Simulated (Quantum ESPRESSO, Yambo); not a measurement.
# Excitons of BiTeI (1T monolayer (Janus)): kernels and approximations, part 2 of 4

Aim: follow the lowest exciton of BiTeI (1T monolayer (Janus)) as the mesh is refined.

Quantum ESPRESSO 7.5 and Yambo 5.3.0; PBE and many-body steps on it, plane waves. Known limits of the many-body steps: not at the basis limit; no spin-orbit coupling; bindings not settled in the k mesh.

So far. Step 4 (Screening and self-energy, 6×6×1 mesh, 163 bands …): The gap on the mesh goes from 1.56 eV to 2.49 eV, a correction of +0.93 eV. Step 5 (Empty states on the mesh, 6×6×1 mesh, 68 bands): On this mesh the gap is 1.556 eV.

### 7. Excitons

Light makes an electron and a hole together. The Bethe-Salpeter equation adds their screened attraction and their exchange, in a window of bands around the gap.

This step: Bethe-Salpeter equation on PBE with a scissors shift, plane waves, norm-conserving pseudopotentials.

bse2.in reads:

```
optics
bss
bse
em1s
dipoles
rim_cut
rim_w
RandQpts= 3000000
RandGvec= 100 RL
CUTGeo= "slab z"
RandGvecW= 9 RL
Chimod= "HARTREE"
BSKmod= "SEX"
BSEmod= "resonant"
BSSmod= "d"
BSENGexx= 20 Ry
BSENGBlk= 4 Ry
% BSEQptR
 1 | 1 |
%
% BSEBands
 32 | 39 |
%
% BEnRange
 0 | 5 | eV
%
% BDmRange
 0.05 | 0.05 | eV
%
BEnSteps= 101
% BLongDir
 1 | 0 | 0 |
%
% BndsRnXs
 28 | 68 |
%
NGsBlkXs= 4 Ry
% LongDrXs
 1 | 1 | 0 |
%
% KfnQP_E
 0.988 | 1.0 | 1.0 |
%
WRbsWF
FFTGvecs= 40 Ry
```

Launch:

```bash
$ OMP_NUM_THREADS=2 mpirun -n 4 yambo -F bse2.in -J bse2 -C bse2 > bse2.log
```

Output:

```text
 Yambo, version 5.3.0

 [02] CORE Variables Setup
 =========================

  [... cell, symmetries and grids as in the set-up ...]

  [02.05] Energies & Occupations
  ==============================

  [X] === General ===
  [X] Electronic Temperature                        :  0.000000  0.000000 [eV K]
  [X] Bosonic    Temperature                        :  0.000000  0.000000 [eV K]
  [X] Finite Temperature mode                       : no
  [X] El. density                                   :  0.26517E+24 [cm-3]
  [X] Fermi Level                                   : -0.008867 [eV]

  [X] === Gaps and Widths ===
  [X] Conduction Band Min                           :  1.555871 [eV]
  [X] Valence Band Max                              :  0.000000 [eV]
  [X] Filled Bands                                  :   36
  [X] Empty Bands                                   :   37   68
  [X] Direct Gap                                    :  1.914790 [eV]
  [X] Direct Gap localized at k                     :  1
  [X] Indirect Gap                                  :  1.555871 [eV]
  [X] Indirect Gap between kpts                     :  2  1
  [X] Last valence band width                       :  0.645333 [eV]
  [X] 1st conduction band width                     :  1.414338 [eV]

 [03] Transferred momenta grid and indexing
 ==========================================

 [BZ sampling] Q-grid is User defined and/or read from the database

 IBZ Q-points                                      :   7
 BZ  Q-points                                      :   36

 K/Q-points units:
 rlu = crystal or reduced units; cc = cartesian coordinates; iku = interal k-units

 Q [1]          [rlu]:  0.000000  0.000000  0.000000
 Q [2]          [rlu]: -0.80264E-18  0.16667       0.0000
 Q [3]          [rlu]: -0.16053E-17  0.33333       0.0000
 Q [4]          [rlu]:  0.24079E-17 -0.50000       0.0000
 Q [5]          [rlu]:  0.166667  0.166667  0.000000
 Q [6]          [rlu]:  0.166667  0.333333  0.000000
 Q [7]          [rlu]:  0.333333  0.333333  0.000000

  [03.01] X + BSE indexes
  =======================

   [03.01.01] Sigma indexes
   ========================

 [04] Coloumb potential Random Integration (RIM)
 ===============================================

 Performing RIM of v_slab

  [04.01] RIM initialization
  ==========================

  * Diagonal components only detected *

  8 x (sBL volume)        :  0.030083 [a.u.]
  sBZ random points       :  3000000
  Points outside the sBZ  :  24001124
  RL volume               :  0.135374 [a.u.]
  Integrated volume       :  0.135368 [a.u.]

  [04.02] RIM integrals
  =====================

  Gamma point sphere radius             :  0.033941 [a.u.]
  Points outside the sphere             :  2398760
  [Int_sBZ(q=0) 1/q^2]*(Vol_sBZ)^(-1/3) =:  7.437435
                                 should be <:  7.795600

  Summary of Coulomb integrals for non-metallic bands |Q|[au] RIM/Bare

  Q [1] 0.100000E-4 0.954056 * Q [2] 0.144551 0.974944
  Q [5] 0.250370 1.017279 * Q [3] 0.289102 1.019021
  Q [6] 0.382446 1.016144 * Q [4] 0.433653 1.013957
  Q [7] 0.500739 1.010902
  Non-periodic chartesian directions : none
  Optical renormalization            :  30.23562 [au]
  Polarizability dimension           : length

 [05] Coloumb potential CutOffslab
 =================================

 Cut directionsZ
 Slab Cutoff:Z
 Symmetry test passed : yes

 [06] External/Internal QP corrections
 =====================================

 [QP_apply] Action to be applied: USER defined scissor

  [06.01]  QP corrections report
  ==============================

  [K+QP] === General ===
  [K+QP] Electronic Temperature                     :  0.000000  0.000000 [eV K]
  [K+QP] Bosonic    Temperature                     :  0.000000  0.000000 [eV K]
  [K+QP] Finite Temperature mode                    : no
  [K+QP] El. density                                :  0.26517E+24 [cm-3]
  [K+QP] Fermi Level                                :  0.000000 [eV]

  [K+QP] === Gaps and Widths ===
[...]
[WARNING] [r,Vnl^pseudo] included in position and velocity dipoles.

  [WARNING] In case H contains other non local terms, these are neglected

 [08] Static Dielectric Matrix
 =============================

 [WR./bse2//ndb.em1s]------------------------------------------------------------
  Brillouin Zone Q/K grids (IBZ/BZ)                :    7   36    7   36
  RL vectors                                       :   7903 [WF]
  Coulomb cutoff potential                         : slab z
  Electronic Temperature                           :  0.000000 [K]
  Bosonic    Temperature                           :  0.000000 [K]
  Static diel. fun.  energies                      : Perdew, Burke & Ernzerhof(X)+Perdew, Burke & Ernzerhof(C)
  wavefunctions                                    : Perdew, Burke & Ernzerhof(X)+Perdew, Burke & Ernzerhof(C)
  Global Gauge                                     : length
  X matrix size                                    :  265
  X band range                                     :   28   68
  X e/h energy range                               : -1.000000 -1.000000 [eV]
  X Time ordering                                  : T
  X Hxc Kernel                                     : HARTREE
  X Drude frequency                                :  0.000000  0.000000
  X poles                                          :  100.0000 [o/o]
  RL vectors in the sum                            :   7903
  [r,Vnl] included                                 : yes
  Field direction                                  :  0.707107E-5  0.707107E-5   0.00000
  BZ energy Double Grid                            : no
  BZ energy DbGd points                            : 0
  BZ Q point size factor                           : -1.000000
  X Optical Averaged directions                    : none

 [09] Bethe Salpeter Equation driver
 ===================================

 [WARNING] Coulomb cutoff at q=0. Default/Suggested Lkind= bar

  [09.01] Bethe Salpeter Equation @q1
  ===================================

   [09.01.01] Transition pre-analysis @q1
   ======================================

   [09.01.02] Transition Groups build-up @q1
   =========================================

   [BSK] Transition groups (total):  14
   [BSK] Size (resonant):   540
   [BSK]         (total):   540
   [BSK] N. of matrices :  1

   [09.01.03] Loading Dipoles @q1
   ==============================

   [09.01.04] Independent Particles properties @q1
   ===============================================

   Optical renormalization       :  30.23562 [a.u.]
   Polarizability dimension      : length

   ==========================================================

   [BSE] Exchange components :  2737
   [BSE] Correlation components :   265   687

    [09.01.05.01] RIM-W interpolation
    =================================

    [WARNING] RIM-W works only for 2D semiconductors with slab cutoff
    Found compatible q grid: 2D
    q_min[ 1 ]:  0.16667      0.12899E-11   0.0000     [rlu]
     0.166667  0.083333  0.000000 [iku]
    q_min[ 2 ]:  0.80264E-18  0.16667       0.0000     [rlu]
    -0.13043E-10  0.16667       0.0000     [iku]
    G-vectors :   9
    G-vectors loaded:   61
    Number of interpolated frequencies:  1

    Evaluating coefficients q = 0

    [09.01.05.02] RIM-W integrals
    =============================

    8 x (sBL volume)        :  0.030083 [a.u.]
    sBZ random points       :  3000000
    Points outside the sBZ  :  24001124
    RL volume               :  0.135374 [a.u.]
    Integrated volume       :  0.135368 [a.u.]

    [09.01.05.03] RIM integrals
    ===========================

    Comparison between head Wc = W - v averages: < Wc > [au] RIM-W/RIM

     < -Wc [Q = 1] > 0.301913E-1 0.416068E-4 * < -Wc [Q = 2] > 0.005373 0.005236
     < -Wc [Q = 3] > 0.001066 0.001049 * < -Wc [Q = 4] > 0.369622E-3 0.366411E-3
     < -Wc [Q = 5] > 0.001531 0.001503 * < -Wc [Q = 6] > 0.515869E-3 0.510556E-3
     < -Wc [Q = 7] > 0.242549E-3 0.240587E-3

    Comparison between head Wc = W - v averages: < Wc > [au] RIM-W/RIM

     < -Wc [G = 1,G`=0] > 0.301913E-1 0.416068E-4 * < -Wc [G = 2,G`=0] >-0.001416 0.000000
     < -Wc [G = 3,G`=0] >-0.001416      NaN * < -Wc [G = 4,G`=0] >-0.451502E-4  0.00000
     < -Wc [G = 5,G`=0] >-0.451206E-4  0.00000 * < -Wc [G = 6,G`=0] > 0.132137E-3  0.00000
     < -Wc [G = 7,G`=0] > 0.132108E-3  0.00000 * < -Wc [G = 8,G`=0] >-0.112413E-4  0.00000
     < -Wc [G = 9,G`=0] >-0.112405E-4  0.00000

    [09.01.05.04] Screened interaction header I/O
    =============================================

    [09.01.05.05] Main kernel loop
    ==============================

    [09.01.05.06] Wave-Function Phases
    ==================================

    [BSE] WF phases found       :  73.51190 [o/o]

   [09.01.06] BSE solver(s) @q1
   ============================

   [09.01.07] Diago Solver @q1
   ===========================

 [12] Game Over & Game summary
```

Numbers from this step:

| Quantity | Value |
| --- | --- |
| transitions in the window | 540 |
| direct gap of the transition levels | 2.903 eV |
| lowest state | 2.129 eV |
| first strong exciton (over a fiftieth of the strongest listed) | 2.129 eV |
| binding of the lowest state below the direct gap | 0.7734 eV |

The lowest state lies at 2.129 eV, 0.773 eV under the direct gap.

Lines within 3 meV are set at the lowest of them, and the highest group, which the list may cut short, is left out. Exciton lines, with heights relative to the strongest:

| position (eV) | lines merged | strength, relative |
| --- | --- | --- |
| 2.129 | 1 | 16 |
| 2.139 | 1 | 38 |
| 2.187 | 1 | 2.6 |
| 2.233 | 2 | 23 |
| 2.245 | 3 | 5.2 |
| 2.292 | 1 | 0.0 |
| 2.590 | 2 | 100 |
| 2.604 | 1 | 0.0 |
| 2.632 | 2 | 0.2 |
| 2.640 | 1 | 0.0 |
| 2.727 | 2 | 51 |
| 2.757 | 1 | 0.0 |
| 2.772 | 1 | 0.0 |
| 2.781 | 1 | 0.0 |
| 2.792 | 2 | 0.1 |
| 2.824 | 1 | 0.0 |

Sheet polarisability (bohr); field along x; broadening 0.05 eV; transition window only. Limits: finite bands, cutoff and mesh; no spin-orbit coupling; exciton not shown settled in the k mesh. The Im polarisability of the sheet by photon energy; read off at these points:

| photon energy (eV) | BSE | no electron-hole interaction |
| --- | --- | --- |
| 0.00 | 0.115 | 0.0573 |
| 0.15 | 0.130 | 0.0623 |
| 0.25 | 0.141 | 0.0660 |
| 0.40 | 0.161 | 0.0723 |
| 0.55 | 0.187 | 0.0794 |
| 0.70 | 0.219 | 0.0878 |
| 0.80 | 0.245 | 0.0942 |
| 0.95 | 0.296 | 0.105 |
| 1.10 | 0.365 | 0.118 |
| 1.20 | 0.426 | 0.129 |
| 1.35 | 0.556 | 0.147 |
| 1.50 | 0.766 | 0.170 |
| 1.60 | 0.989 | 0.188 |
| 1.75 | 1.62 | 0.223 |
| 1.90 | 3.41 | 0.269 |
| 2.05 | 15.1 | 0.334 |
| 2.15 | 52.9 | 0.394 |
| 2.30 | 17.1 | 0.526 |
| 2.45 | 14.3 | 0.760 |
| 2.55 | 58.6 | 1.05 |
| 2.60 | 91.6 | 1.29 |
| 2.70 | 51.2 | 2.20 |
| 2.85 | 14.1 | 11.9 |
| 2.95 | 13.3 | 20.7 |
| 3.05 | 38.0 | 11.2 |
| 3.10 | 26.3 | 6.58 |
| 3.25 | 13.5 | 8.38 |
| 3.35 | 30.7 | 34.5 |
| 3.40 | 24.9 | 48.5 |
| 3.50 | 7.94 | 29.8 |
| 3.65 | 7.25 | 35.1 |
| 3.80 | 13.2 | 22.3 |
| 3.85 | 13.3 | 32.0 |
| 3.90 | 11.1 | 35.7 |
| 4.05 | 8.99 | 20.6 |
| 4.20 | 6.12 | 37.3 |
| 4.30 | 3.85 | 11.4 |
| 4.45 | 5.17 | 9.51 |
| 4.60 | 1.84 | 16.3 |
| 4.75 | 1.29 | 15.1 |
| 4.85 | 1.09 | 15.4 |
| 5.00 | 0.524 | 17.5 |

### 8. Triplet (no exchange term)

bse3.in, as its differences from bse2.in of step 7:

```diff
@@ -15,3 +15,3 @@
 BSSmod= "d"
-BSENGexx= 20 Ry
+BSENGexx= 1 RL
 BSENGBlk= 4 Ry
```

Launch:

```bash
$ OMP_NUM_THREADS=2 mpirun -n 4 yambo -F bse3.in -J bse3,bse2_W -C bse3 > bse3.log
```

Output:

```text
 Yambo, version 5.3.0

 [02] CORE Variables Setup
 =========================

  [... cell, symmetries and grids as in the set-up ...]

  [02.05] Energies & Occupations
  ==============================

  [X] === General ===
  [X] Electronic Temperature                        :  0.000000  0.000000 [eV K]
  [X] Bosonic    Temperature                        :  0.000000  0.000000 [eV K]
  [X] Finite Temperature mode                       : no
  [X] El. density                                   :  0.26517E+24 [cm-3]
  [X] Fermi Level                                   : -0.008867 [eV]

  [X] === Gaps and Widths ===
  [X] Conduction Band Min                           :  1.555871 [eV]
  [X] Valence Band Max                              :  0.000000 [eV]
  [X] Filled Bands                                  :   36
  [X] Empty Bands                                   :   37   68
  [X] Direct Gap                                    :  1.914790 [eV]
  [X] Direct Gap localized at k                     :  1
  [X] Indirect Gap                                  :  1.555871 [eV]
  [X] Indirect Gap between kpts                     :  2  1
  [X] Last valence band width                       :  0.645333 [eV]
  [X] 1st conduction band width                     :  1.414338 [eV]

 [03] Transferred momenta grid and indexing
 ==========================================

 IBZ Q-points                                      :   7
 BZ  Q-points                                      :   36

 K/Q-points units:
 rlu = crystal or reduced units; cc = cartesian coordinates; iku = interal k-units

 Q [1]          [rlu]:  0.000000  0.000000  0.000000
 Q [2]          [rlu]: -0.80264E-18  0.16667       0.0000
 Q [3]          [rlu]: -0.16053E-17  0.33333       0.0000
[...]
[K+QP] Direct Gap                                 :  2.902790 [eV]
  [K+QP] Direct Gap localized at k                  :  1
  [K+QP] Indirect Gap                               :  2.543871 [eV]
  [K+QP] Indirect Gap between kpts                  :  2  1
  [K+QP] Last valence band width                    :  0.645333 [eV]
  [K+QP] 1st conduction band width                  :  1.414338 [eV]

  [coarse-grid] Minimum Bare Gap        [ev]:  1.555871
  [coarse-grid] Minimum Gap Correction  [ev]:  0.988000

  Eqp @ K [1]
  -174.3157 -158.3993 -153.1127 -121.2796 -121.2565 -121.2565 -108.4283 -108.4283
  -108.4040  -91.1925  -91.1909  -91.1909  -43.9377  -43.9321  -43.9321  -43.9129
  -43.91290 -35.68850 -35.68850 -35.66690 -35.66690 -35.65799 -22.44846 -22.44846
[...]
16.13713  16.13714  16.73284  16.86886
  Eqp @ K [2]
[...]
15.95244  16.24055  16.33959  16.47068
  Eqp @ K [3]
[...]
15.53366  15.63496  15.81411  15.82113
  Eqp @ K [4]
[...]
15.06868  15.33644  15.40342  16.73699
  Eqp @ K [5]
[...]
16.18034  16.29724  16.45031  16.66600
  Eqp @ K [6]
[...]
16.04292  16.09589  16.32724  16.54074
  Eqp @ K [7]
[...]
10.87676  10.90134  11.31596  11.35725  11.40603  11.42589  12.86092  13.18362
   13.23223  13.92362  13.98572  14.49526  14.82347  14.85654  14.99069  15.80879
   16.33691  16.47273  16.63595  16.70770

 [07] Dipoles
 ============

  [07.01] Setup: observables and procedures
  =========================================

  [WARNING] [r,Vnl^pseudo] included in position and velocity dipoles.

  [WARNING] In case H contains other non local terms, these are neglected

 [08] Static Dielectric Matrix
 =============================

    [09.01.05.03] Main kernel loop
    ==============================

    [09.01.05.04] Wave-Function Phases
    ==================================

    [BSE] WF phases found       :  73.51190 [o/o]

   [09.01.06] BSE solver(s) @q1
   ============================

   [09.01.07] Diago Solver @q1
   ===========================

 [12] Game Over & Game summary
```

The lowest triplet lies at 2.058 eV; without spin-orbit coupling triplets are dark, so no spectrum is read.

### 9. Empty states on the mesh, 9×9×1 mesh, 68 bands

This step: Quantum ESPRESSO 7.5; DFT, PBE, plane waves, norm-conserving pseudopotentials.

pw.in reads:

```
&control
  calculation = 'nscf'
  prefix = 'x'
  outdir = 'o'
  pseudo_dir = 'pseudo'
/
&system
  ibrav = 0
  nat = 3
  ntyp = 3
  ecutwfc = 88.0
  nbnd = 68
  force_symmorphic = .true.
/
&electrons
  conv_thr = 1e-9
  electron_maxstep = 80
  diago_full_acc = .true.
  diago_thr_init = 5e-6
/
ATOMIC_SPECIES
  Bi 208.98 Bi.upf
  Te 127.6 Te.upf
  I 126.9 I.upf
CELL_PARAMETERS angstrom
  4.4266797409 0.0000000003 0.0000000000
  -2.2133398707 3.8336171099 0.0000000000
  0.0000000000 0.0000000000 16.0000000000
ATOMIC_POSITIONS crystal
  Bi 0.0000000000 0.0000000000 0.5075591276
  Te 0.3333333333 0.6666666667 0.6141496707
  I 0.6666666667 0.3333333333 0.3782912017
K_POINTS automatic
  9 9 1 0 0 0
```

Launch:

```bash
$ OMP_NUM_THREADS=1 mpirun -n 8 pw.x -nk 4 -in pw.in > pw.out
```

Output:

```text
[banner, memory and clock lines left out]
Program PWSCF v.7.5 starts

     Atomic positions and unit cell read from directory:
     o/x.save/

     Message from routine setup:
     using ibrav=0 with symmetry is DISCOURAGED, use correct ibrav instead

     bravais-lattice index     =            0
     lattice parameter (alat)  =       8.3652  a.u.
     unit-cell volume          =    1832.3289 (a.u.)^3
     number of atoms/cell      =            3
     number of atomic types    =            3
     number of electrons       =        72.00
[...]
14.8393  15.3356  15.6284  15.7557

          k =-0.0000 0.2566 0.0000 ( 25590 PWs)   bands (ev):

  -174.3246-158.4081-153.1216-121.2885-121.2654-121.2654-108.4371-108.4371
[...]
9.4242   9.9697  10.4519  10.6885  11.2115  11.3618  11.8856  12.1065
    12.5879  12.9194  12.9590  13.1482  13.5621  13.7637  14.5802  14.6762
    15.0618  15.0933  15.3674  15.5751

          k =-0.0000 0.3849 0.0000 ( 25550 PWs)   bands (ev):

     [... further k-points ...]

     highest occupied, lowest unoccupied level (ev):     0.0126    1.5470

     XML data file, pseudopotentials, collected wavefunctions
```

Wall time 18 s (8 MPI ranks); peak memory 1.2 GiB.

Numbers from this step:

```
gap                                                           : 1.534 eV
k of the valence top                                          : 0.1111, 0.1111, 0
k of the conduction bottom                                    : 0, 0, 0
least direct gap                                              : 1.915 eV
k points computed                                             : 12
lowest point of the top converged band, above the valence top : 14.81 eV
```

On this mesh the gap is 1.534 eV.

### 10. Conversion and set-up

This step: Yambo 5.3.0; conversion and set-up on PBE, plane waves, norm-conserving pseudopotentials.

Launch:

```bash
$ (cd o/x.save; p2y > p2y.log; mv SAVE ../..); yambo > setup.log
```

Output:

```text
 Yambo, version 5.3.0

 [02] CORE Variables Setup
 =========================

  [02.01] Unit cells
  ==================

  Cell kind             :  HCP
  Atoms in the cell     :  Bi  Te  I
  number of Bi atoms    :  1
  number of Te atoms    :  1
  number of I  atoms    :  1

  List of atomic masses
  Mass of Bi    :  208.9800
  Mass of Te    :  127.6000
  Mass of I     :  126.9000

  List of atomic coordinates    : [cc]
  Bi1       :   0.00000   0.00000  15.34636  order 1
  Te1       : -0.73322E-09   4.8297       18.569      order 2
[...]
K/Q-points units:
 rlu = crystal or reduced units; cc = cartesian coordinates; iku = interal k-units

 Q [ 1]         [rlu]:  0.000000  0.000000  0.000000
 Q [ 2]         [rlu]: -0.53509E-18  0.11111       0.0000
 Q [ 3]         [rlu]: -0.10702E-17  0.22222       0.0000
[...]
Q [ 8]         [rlu]:  0.111111  0.333333  0.000000
 Q [ 9]         [rlu]:  0.111111  0.444444  0.000000
 Q [10]         [rlu]:  0.222222  0.222222  0.000000
 Q [11]         [rlu]:  0.222222  0.333333  0.000000
 Q [12]         [rlu]:  0.333333  0.333333  0.000000

  [03.01] X indexes
  =================

   [03.01.01] Sigma indexes
   ========================

 [06] Game Over & Game summary
```

(Continued in part 3 of 4.)

[Paths, hosts, dates, memory and timing lines, banners, echoed tables and standing remarks are left out of the program output.]

[Logs are printed without paths, hosts, clocks, repeated set-up lines and the standing remarks that a program may print on its own settings, such as how far it seeks lower states.]

[Runs of the session that timed out or met a known fault of the program may be left out.]

[Hosts, paths, dates, database ids (printed as entryN), source tags and the programs' standing remarks are cut or masked in the printed files.]
